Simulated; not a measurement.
# Ba on Al(111): change of the work function, part 2 of 3

Aim: the work function of Al(111) at several coverages of Ba (fcc site), and the dipole that each adsorbate carries.

Plane-wave DFT, PBE, built-in PAW.

So far, work function, upper face (eV): step 2 (the clean slab) 4.02.

**3. The covered slab, k-mesh 6×6×1, coverage 0.25 ML**

System of this step: Ba/Al(111). The cell holds 17 atoms: 16 Al and 1 Ba. Its edges and angles: a = 5.728 Å, b = 5.728 Å, c = 27.998 Å, α = 90.0°, β = 90.0°, γ = 60.0°. Vacuum lies along c.

The clean slab as it ended is repeated in the plane and the adsorbate is set on one face; the cell's size fixes the coverage, and the k-mesh shrinks with it to keep the sampling density about even. Adsorbate and upper layers relax, since the dipole depends on the height.

The input, input.yaml:

```yaml
crystal:
  lattice:
    - [5.7275649276, 0.0, 0.0]
    - [2.8637824638, 4.9602167292, 0.0]
    - [0.0, 0.0, 27.997806067]
  atoms:
    - { symbol: Al, position: [0.0, 0.0, 0.3214537589] }
    - { symbol: Al, position: [0.1666666667, 0.1666666667, 0.4049698952] }
    - { symbol: Al, position: [0.3333333333, 0.3333333333, 0.4866081173] }
    - { symbol: Al, position: [0.0, 0.0, 0.5699558097] }
    - { symbol: Al, position: [0.0, 0.5, 0.3214537589] }
    - { symbol: Al, position: [0.1666666667, 0.6666666667, 0.4049698952] }
    - { symbol: Al, position: [0.3333333333, 0.8333333333, 0.4866081173] }
    - { symbol: Al, position: [0.0, 0.5, 0.5699558097] }
    - { symbol: Al, position: [0.5, 0.0, 0.3214537589] }
    - { symbol: Al, position: [0.6666666667, 0.1666666667, 0.4049698952] }
    - { symbol: Al, position: [0.8333333333, 0.3333333333, 0.4866081173] }
    - { symbol: Al, position: [0.5, 0.0, 0.5699558097] }
    - { symbol: Al, position: [0.5, 0.5, 0.3214537589] }
    - { symbol: Al, position: [0.6666666667, 0.6666666667, 0.4049698952] }
    - { symbol: Al, position: [0.8333333333, 0.8333333333, 0.4866081173] }
    - { symbol: Al, position: [0.5, 0.5, 0.5699558097] }
    - { symbol: Ba, position: [0.1666666667, 0.1666666667, 0.6785462411] }
kpoints:
  mp_grid: { grid: [6, 6, 1] }
hamiltonian:
  xc: pbe
scf:
  occupations: { method: fermi_dirac, width: 0.1 }
  convergence: { dr2_threshold: 1.0e-08 }
efield:
  axis: 3
  dipole_correction: true
  ramp_position: 0.97
  ramp_width: 0.06
relax:
  f_tol: 0.02
  max_steps: 60
  constraints: [{ sites: [0, 1, 4, 5, 8, 9, 12, 13] }]
output:
  dos: { projected: true, e_range: [-8, 4] }
  write_potential: true
  write_density: true
  volumetric_format: npy
  elf: true
```

Run with:

```
$ dft run input.yaml --threads 2 --pin off --max-ram 3072MiB --backend cpu --events-out ev --progress --plain --runs-dir out
```

Numbers of over 12 decimals in the logs are rounded to 6 here.

Output:

```text
[...]
Crystal: 17 atoms, lattice volume = 795.417 Å³
Basis set: ecut = 420 eV, 15657 PW (Γ), exchange–correlation on 80×80×384 points (8 copies of the dense FFT grid, shifted against one another)
Bands: 46, of which v1, the nominal top of the filled ones, is band 29 counted from 1 (28 counted from 0)
Symmetry: 6 space group operations
[...]
k-points: 7 of 36 (time reversal used)
[...]
SCF iter   1: F=—  HF=-14547.308468 eV  |F-HF|=—  |Δ(HF+E_count)|=         —  Δρ=2.78e-3  dr2=4.04e0  ethr=1.77e-3  p=0.342 e·Å  D=7.79e-2 V/Å  ΔV_dip=-2.18 eV  dr2_dipole=3.07e0  V_vac-E_F(+/−)=1.88/4.06 eV  ⟨swp⟩=19.7  Hψ=3284  notcnv=0  defer=1
[...]
SCF iter  10: F=-14547.171556 eV  HF=-14547.171556 eV  |F-HF|=3.64e-11  |Δ(HF+E_count)|=   9.19e-9  Δρ=2.81e-7  dr2=2.50e-9  ethr=1.72e-11  p=0.246 e·Å  D=5.59e-2 V/Å  ΔV_dip=-1.56 eV  dr2_dipole=3.15e-11  V_vac-E_F(+/−)=2.45/4.02 eV  ⟨swp⟩=12.3  Hψ=2400  notcnv=0
SCF 1 converged in 10 iterations: F = -14547.171556 eV  dr2 = 2.50e-9
[...]
relax step   1: F+E_penalty+E_count = -14547.17155630 eV  Δ(F+E_penalty+E_count) = +0.000e0 eV  max|allowed force component| = 4.752e-1 eV/Å  Δτ_max = 0.0000 Å  (10 SCF iters, accepted)
[...]
SCF iter   9: F=-14547.258896 eV  HF=-14547.258896 eV  |F-HF|=1.07e-9  |Δ(HF+E_count)|=   3.91e-8  Δρ=2.99e-7  dr2=5.94e-9  ethr=1.72e-11  p=0.254 e·Å  D=5.77e-2 V/Å  ΔV_dip=-1.62 eV  dr2_dipole=4.54e-10  V_vac-E_F(+/−)=2.38/3.99 eV  ⟨swp⟩=9.0  Hψ=2348  notcnv=0
SCF 2 converged in 9 iterations: F = -14547.258896 eV  dr2 = 5.94e-9
relax step   2: F+E_penalty+E_count = -14547.25889579 eV  Δ(F+E_penalty+E_count) = -8.734e-2 eV  max|allowed force component| = 3.434e-1 eV/Å  Δτ_max = 0.1503 Å  (9 SCF iters, accepted)
SCF iter   1: F=—  HF=-14547.332858 eV  |F-HF|=—  |Δ(HF+E_count)|=         —  Δρ=2.15e-3  dr2=2.46e-1  ethr=2.11e-3  p=0.254 e·Å  D=5.77e-2 V/Å  ΔV_dip=-1.62 eV  dr2_dipole=2.94e-2  V_vac-E_F(+/−)=2.41/4.03 eV  ⟨swp⟩=6.6  Hψ=1194  notcnv=0
[...]
SCF iter   9: F=-14547.300480 eV  HF=-14547.300480 eV  |F-HF|=4.75e-10  |Δ(HF+E_count)|=   2.44e-8  Δρ=4.27e-7  dr2=6.77e-9  ethr=1.72e-11  p=0.276 e·Å  D=6.29e-2 V/Å  ΔV_dip=-1.76 eV  dr2_dipole=2.85e-11  V_vac-E_F(+/−)=2.22/3.98 eV  ⟨swp⟩=11.7  Hψ=2258  notcnv=0
SCF 3 converged in 9 iterations: F = -14547.300480 eV  dr2 = 6.77e-9
relax step   3: F+E_penalty+E_count = -14547.30047951 eV  Δ(F+E_penalty+E_count) = -4.158e-2 eV  max|allowed force component| = 2.350e-1 eV/Å  Δτ_max = 0.1944 Å  (9 SCF iters, accepted)
[...]
relax step   4: F+E_penalty+E_count = -14547.31907697 eV  Δ(F+E_penalty+E_count) = -1.860e-2 eV  max|allowed force component| = 6.308e-2 eV/Å  Δτ_max = 0.1121 Å  (9 SCF iters, accepted)
[...]
relax step   5: F+E_penalty+E_count = -14547.32417148 eV  Δ(F+E_penalty+E_count) = -5.095e-3 eV  max|allowed force component| = 2.765e-2 eV/Å  Δτ_max = 0.1167 Å  (9 SCF iters, accepted)
[...]
relax step   6: F+E_penalty+E_count = -14547.32536670 eV  Δ(F+E_penalty+E_count) = -1.195e-3 eV  max|allowed force component| = 6.816e-3 eV/Å  Δτ_max = 0.0621 Å  (8 SCF iters, accepted)
SCF iter   1: F=—  HF=-14547.325587 eV  |F-HF|=—  |Δ(HF+E_count)|=         —  Δρ=9.81e-5  dr2=8.32e-4  ethr=1.88e-5  p=0.283 e·Å  D=6.44e-2 V/Å  ΔV_dip=-1.80 eV  dr2_dipole=1.76e-4  V_vac-E_F(+/−)=2.17/3.97 eV  ⟨swp⟩=2.1  Hψ=705  notcnv=0
[...]
SCF iter   6: F=-14547.325421 eV  HF=-14547.325421 eV  |F-HF|=3.54e-9  |Δ(HF+E_count)|=   5.93e-8  Δρ=4.84e-7  dr2=9.34e-9  ethr=1.72e-11  p=0.284 e·Å  D=6.46e-2 V/Å  ΔV_dip=-1.81 eV  dr2_dipole=9.14e-10  V_vac-E_F(+/−)=2.16/3.97 eV  ⟨swp⟩=9.1  Hψ=2504  notcnv=0
SCF 7 converged in 6 iterations: F = -14547.325421 eV  dr2 = 9.34e-9
relax step   7: F+E_penalty+E_count = -14547.32542117 eV  Δ(F+E_penalty+E_count) = -5.448e-5 eV  max|allowed force component| = 4.218e-3 eV/Å  Δτ_max = 0.0202 Å  (6 SCF iters, accepted)
NSCF: frozen V_eff on 7 k-points
[...]
WARN: The output density's exchange-correlation potential varies sharply where the density is thin. Do not read a vacuum level from v_tot or v_xc, or from such a field of the output density. On a cell that repeats whose density bears no net charge and no dipole along the vacuum's axis use v_es (v_loc + v_h of the components); under efield.dipole_correction with no amplitude use v_es + v_field, which holds any externa [...]
SCF converged after 6 iterations
Free energy (F): -14547.325421 eV
[...]
Internal energy: -14547.038830 eV  (E = F + TS)
E sigma→0 (E₀):  -14547.182125 eV
Entropy (-TS):   -0.286592 eV (-16.858 meV/atom)
Fermi energy:    1.347606 eV
Dipole field:    D = 0.064594 V/Å  (p = 0.283937 e·Å, saw-weighted, corrected)
Work function:   Φ+ = 2.1633 eV   Φ− = 3.9718 eV
[...]
--- Forces (eV/Å), atoms counted from 1 ---
  atom   1  Al     0.03158457     0.01823536     0.00986284
  atom   2  Al     0.00000000     0.00000000     0.05973198
  atom   3  Al    -0.00255534    -0.00147532    -0.00155343
  atom   4  Al     0.00365313     0.00210913    -0.00008218
  atom   5  Al     0.00000000    -0.03647072     0.00986284
  atom   6  Al     0.00487678    -0.00281561    -0.05369165
  atom   7  Al     0.00000000     0.00295065    -0.00155343
  atom   8  Al     0.00000000    -0.00421827    -0.00008218
  atom   9  Al    -0.03158457     0.01823536     0.00986284
  atom  10  Al    -0.00000000     0.00563121    -0.05369165
  atom  11  Al     0.00255534    -0.00147532    -0.00155343
  atom  12  Al    -0.00365313     0.00210913    -0.00008218
  atom  13  Al    -0.00000000     0.00000000     0.07013641
  atom  14  Al    -0.00487678    -0.00281561    -0.05369165
  atom  15  Al    -0.00000000    -0.00000000     0.00365758
  atom  16  Al     0.00000000    -0.00000000    -0.00098919
  atom  17  Ba    -0.00000000     0.00000000     0.00385572
  max |Σ_I F_I| component: 7.31e-7 eV/Å
--- Band table (eV; the first three rows and the last of 7) ---
  k-point 0: bands = [... 25 lower, -0.6796, -0.6796, 0.1483, 0.9078, 0.9078, 1.0778, 1.1621, 1.1621, ... 13 higher]
  k-point 1: bands = [... 25 lower, -0.0463, 0.1042, 0.3957, 0.4008, 0.5677, 1.0880, 1.4883, 1.6232, ... 13 higher]
  k-point 2: bands = [... 25 lower, 0.3012, 0.8050, 0.9532, 1.4678, 1.4770, 1.8441, 1.8805, 1.9290, ... 13 higher]
  k-point 6: bands = [... 25 lower, 0.6707, 0.6957, 1.2052, 1.8355, 2.0615, 2.2894, 2.3173, 2.3861, ... 13 higher]
--- Relaxed structure (7 steps of the walk, 7 accepted, 0 SCFs on fresh bases) ---
  F+E_penalty+E_count = -14547.32542117 eV   max|allowed force component| = 4.218e-3 eV/Å
  atoms:
    - { symbol: Al, position: [-1.7959490104491818e-17, -1.7959490104491815e-17, 0.321454] }
    - { symbol: Al, position: [0.166667, 0.166667, 0.404970] }
    - { symbol: Al, position: [0.337299, 0.337299, 0.486711] }
    - { symbol: Al, position: [-0.00223265, -0.00223265, 0.566587] }
    - { symbol: Al, position: [5.551115123125783e-17, 0.500000, 0.321454] }
    - { symbol: Al, position: [0.166667, 0.666667, 0.404970] }
    - { symbol: Al, position: [0.337299, 0.825401, 0.486711] }
    - { symbol: Al, position: [-0.00223265, 0.504465, 0.566587] }
    - { symbol: Al, position: [0.500000, -1.7959490104491815e-17, 0.321454] }
    - { symbol: Al, position: [0.666667, 0.166667, 0.404970] }
    - { symbol: Al, position: [0.825401, 0.337299, 0.486711] }
    - { symbol: Al, position: [0.504465, -0.00223265, 0.566587] }
    - { symbol: Al, position: [0.5, 0.500000, 0.321454] }
    - { symbol: Al, position: [0.666667, 0.666667, 0.404970] }
    - { symbol: Al, position: [0.833333, 0.833333, 0.485762] }
    - { symbol: Al, position: [0.5, 0.500000, 0.590952] }
    - { symbol: Ba, position: [0.166667, 0.166667, 0.667644] }
```

Elapsed: 83 s, on 2 threads of Arm Neoverse V1, shared host; peak memory 0.96 GiB; 2.7 min of CPU time.

Step by step:

```csv
step,energy less that of the first step (eV),largest force component (eV/Å)
1,0.0000,0.4752
2,-0.0873,0.3434
3,-0.1289,0.2350
4,-0.1475,0.0631
5,-0.1526,0.0277
6,-0.1538,0.0068
7,-0.1539,0.0042
```

The run keeps the 6 symmetry operations that it works with, so distortions that break them were not tested.

The atoms that moved most (Å):

```csv
atom,dx,dy,dz,length
Al16,0.000,0.000,0.588,0.588
Ba17,0.000,0.000,-0.305,0.305
Al12,0.019,-0.011,-0.094,0.097
Al8,0.000,0.022,-0.094,0.097
Al4,-0.019,-0.011,-0.094,0.097
Al7,0.000,-0.039,0.003,0.039
Al11,-0.034,0.020,0.003,0.039
Al3,0.034,0.020,0.003,0.039
```

This step gave:

| Item | Value |
| --- | --- |
| energy at zero smearing | -14547.1821 eV |
| work function, upper face | 2.163 eV |
| work function, lower face | 3.972 eV |
| dipole along the normal | 0.2839 e·Å |
| step between the vacuum levels | -1.809 eV |

Running mean over 2.338 Å of the planar mean; the ramp of the sawtooth is left out. Electron's electrostatic potential energy less the Fermi level against z:

```csv
z (Å),electron's electrostatic potential energy less the Fermi level (eV)
3.5,3.97
4.0,3.97
4.5,3.97
5.0,3.96
5.5,3.95
6.0,3.88
6.5,3.65
7.0,2.90
7.5,0.982
8.0,-1.37
8.5,-3.46
9.0,-4.39
9.5,-4.55
10.0,-4.57
10.5,-4.60
11.0,-4.60
11.5,-4.65
12.0,-4.78
12.5,-4.81
13.0,-4.77
13.5,-4.64
14.0,-4.60
14.5,-4.39
15.0,-4.24
15.5,-4.15
16.0,-4.16
16.5,-3.64
17.0,-2.72
17.5,-2.03
18.0,-1.95
18.5,-2.23
19.0,-2.22
19.5,-1.53
20.0,-0.306
20.5,0.879
21.0,1.58
21.5,1.87
22.0,2.02
22.5,2.09
23.0,2.13
23.5,2.15
24.0,2.16
24.5,2.16
```

The density of states has structure finer than the step of the table below, so its rows give means over 0.5 eV, whole bins alone (the curve runs from -8 to 1.98 eV). Peaks (eV: height): -4.63: 14.1, -2.95: 22.7, -1.74: 13.9, -1.59: 15.5, 0.15: 14.2, 0.54: 14.1, 1.86: 18.7.

Density of states against energy, zero at the Fermi level; means over each step:

energy (eV), density of states (states/eV a cell) and a bar from the least value:
```
     -7.5        4.3 #####
     -7.0        3.2 
     -6.5        4.4 #####
     -6.0        4.7 ######
     -5.5        3.4 #
     -5.0        5.9 ###########
     -4.5        5.3 #########
     -4.0        4.5 ######
     -3.5        6.4 #############
     -3.0        6.5 ##############
     -2.5        6.9 ###############
     -2.0        5.1 ########
     -1.5        6.8 ###############
     -1.0        7.5 ##################
     -0.5        8.0 ####################
      0.0        8.8 #######################
      0.5       10.4 ##############################
      1.0        8.9 ########################
      1.5       10.2 #############################
```

Projected DOS per atom over height of the atomic layer and energy from the Fermi level. Layers: Al4 Al4 Al4 Al3 Al Ba from below.

Values in states/eV, 22 rows by 6 columns, each cell a mean:
```
0.51 0.38 0.45 0.48 0.59 0.36
0.44 0.40 0.41 0.37 0.64 0.25
0.51 0.40 0.40 0.50 0.63 0.40
0.50 0.40 0.41 0.55 0.68 0.86
0.48 0.38 0.37 0.52 0.72 0.47
0.49 0.35 0.37 0.52 0.70 0.44
0.41 0.42 0.41 0.44 0.68 0.31
0.37 0.33 0.35 0.41 0.53 0.10
0.41 0.27 0.30 0.46 0.47 0.03
0.46 0.39 0.37 0.48 0.54 0.07
0.37 0.47 0.46 0.38 0.44 0.06
0.34 0.25 0.26 0.37 0.37 0.05
0.47 0.41 0.40 0.49 0.49 0.05
0.19 0.21 0.19 0.20 0.24 0.02
0.40 0.42 0.42 0.41 0.36 0.04
0.35 0.26 0.27 0.40 0.39 0.04
0.22 0.21 0.20 0.23 0.23 0.04
0.26 0.30 0.29 0.30 0.28 0.03
0.28 0.32 0.32 0.30 0.22 0.02
0.17 0.19 0.19 0.20 0.15 0.02
0.22 0.26 0.26 0.22 0.15 0.02
0.22 0.28 0.28 0.24 0.15 0.04
```
Columns: height of the atomic layer (Å) from 9 to 18.7 (not evenly spaced); rows upwards: energy from the Fermi level (eV) from -7.96 to 1.95.

Valence density in the ca plane at fractional y = 0.167, with atoms of Al and Ba within 0.2 Å of it. It is the smooth field of the valence electrons, not physical close to the nuclei.

Values in e/Å³, 8 rows by 16 columns, each cell a mean:
```
0.2 0.2 0.2 0.2 0.2 0.2 0.2 0.1 0.1 0.2 0.0 0.0 0.0 0.0 0.0 0.0
0.2 0.2 0.2 0.2 0.2 0.2 0.2 0.1 0.0 0.0 0.0 0.0 0.0 0.0 0.0 0.0
0.2 0.1 0.2 0.2 0.2 0.1 0.2 0.1 0.0 0.0 0.0 0.0 0.0 0.0 0.0 0.0
0.2 0.2 0.2 0.2 0.2 0.2 0.2 0.1 0.0 0.0 0.0 0.0 0.0 0.0 0.0 0.0
0.2 0.2 0.2 0.2 0.2 0.2 0.2 0.1 0.1 0.1 0.0 0.0 0.0 0.0 0.0 0.0
0.2 0.2 0.2 0.2 0.2 0.2 0.2 0.2 0.7 1.0 0.2 0.0 0.0 0.0 0.0 0.0
0.2 0.1 0.2 0.2 0.1 0.1 0.2 0.2 1.0 0.9 0.4 0.0 0.0 0.0 0.0 0.0
0.2 0.2 0.2 0.2 0.2 0.2 0.2 0.2 0.7 1.0 0.2 0.0 0.0 0.0 0.0 0.0
```
Columns run along c (16.0 Å, from fractional 0.34 to 0.92 of the cell), rows up along a (5.7 Å). Atoms in or near the plane, at fractional coordinates: Al at (0.40, 0.17), Al at (0.40, 0.67), Ba at (0.67, 0.17).

Electrostatic potential energy in the ca plane at fractional y = 0.167, with atoms of Al and Ba within 0.2 Å of it. With pseudopotentials it is smooth inside the atoms' cores, unlike the true potential.

Ten even steps from '0' (-25 eV) to '9' (4 eV), each cell a mean:
```
78988889875457875457898765678999999999999999
78988889875457875457999988889999999999999999
88864468886678887678999999999999999999999999
88633336888889998889999999999999999999999999
98536634899999999999999999999999999999999999
98535535898899999899999999999999999999999999
88743347887788987778999999999999999999999999
78876678875568876568999998899999999999999999
78988889874457875457899877788999999999999999
78876678876568876568887532367899999999999999
88743347888789988788985100026899999999999999
98535535899999999999972000005789999999999999
98536634899999999999972000004789999999999999
88633336898889998889973000015889999999999999
88864468887678887678986300147899999999999999
```
Columns run along c (16.0 Å, from fractional 0.34 to 0.92 of the cell; values clipped at the 3rd and 97th percentile), rows up along a (5.7 Å). Atoms in or near the plane, at fractional coordinates: Al at (0.40, 0.17), Al at (0.40, 0.67), Ba at (0.67, 0.17).

ELF in the ca plane at fractional y = 0.167, with atoms of Al and Ba within 0.2 Å of it. It is the smooth field of the valence electrons, not physical close to the nuclei.

Ten even steps from '0' (0.00) to '9' (0.87), each cell a mean:
```
55566665555677776678631367642000010000000000
55566665555677766678741011110001111000000000
65665566666666656677652100000111111000000000
66641136766654445677643211111222111000000000
56621216766643234666543322222322211000000000
56621126766654334676543222222222211000000000
66653356666665555677653210001111111000000000
55666666566677666678752100000011111000000000
55566665555578776678631134321000111000000000
55666666666677666787522689873100010000000000
66653357666655445776415998997200000000000000
56620126765543234665228931698410000000000000
56621216765432224665228810498410000000000000
66641136766554335676327965898310000000000000
66665566666666556787424899985200000000000000
```
Columns run along c (16.0 Å, from fractional 0.34 to 0.92 of the cell), rows up along a (5.7 Å). Atoms in or near the plane, at fractional coordinates: Al at (0.40, 0.17), Al at (0.40, 0.67), Ba at (0.67, 0.17).

The relaxation took 7 steps and lowered the energy by 0.15 eV; the largest force on the free atoms ends at 0.0042 eV/Å.

By hand: a sheet of dipoles makes a step −p/(ε₀A) in the electron's potential. With e/ε₀ = 180.95 V·Å, p = 0.2839 e·Å and A = 28.41 Å², that is −180.95 × (0.2839) / 28.41 = -1.808 eV, and the two vacuum levels of the run differ by -1.809 eV.

The covered face has 2.16 eV, -1.86 eV against the clean one; the bare back face has moved by -0.05 eV, a measure of how thin the slab is.

(Continued in part 3 of 3.)

[Logs are printed without paths, hosts, clocks, repeated set-up lines and the standing remarks that a program may print on its own settings, such as how far it seeks lower states.]

[Hosts, paths, dates, database ids (printed as entryN), source tags and the programs' standing remarks are cut or masked in the printed files.]

[Maps of the electrostatic potential energy from the program leave out the sawtooth potential of an applied field or a dipole correction, so their vacuum need not be flat; planar profiles and work functions include it.]

[The density of states shown here was stored with 400 of the rows of the run's finer table, so its peaks can read low, often by over a quarter, or be missed, and its means over a window can be off by a tenth or more.]
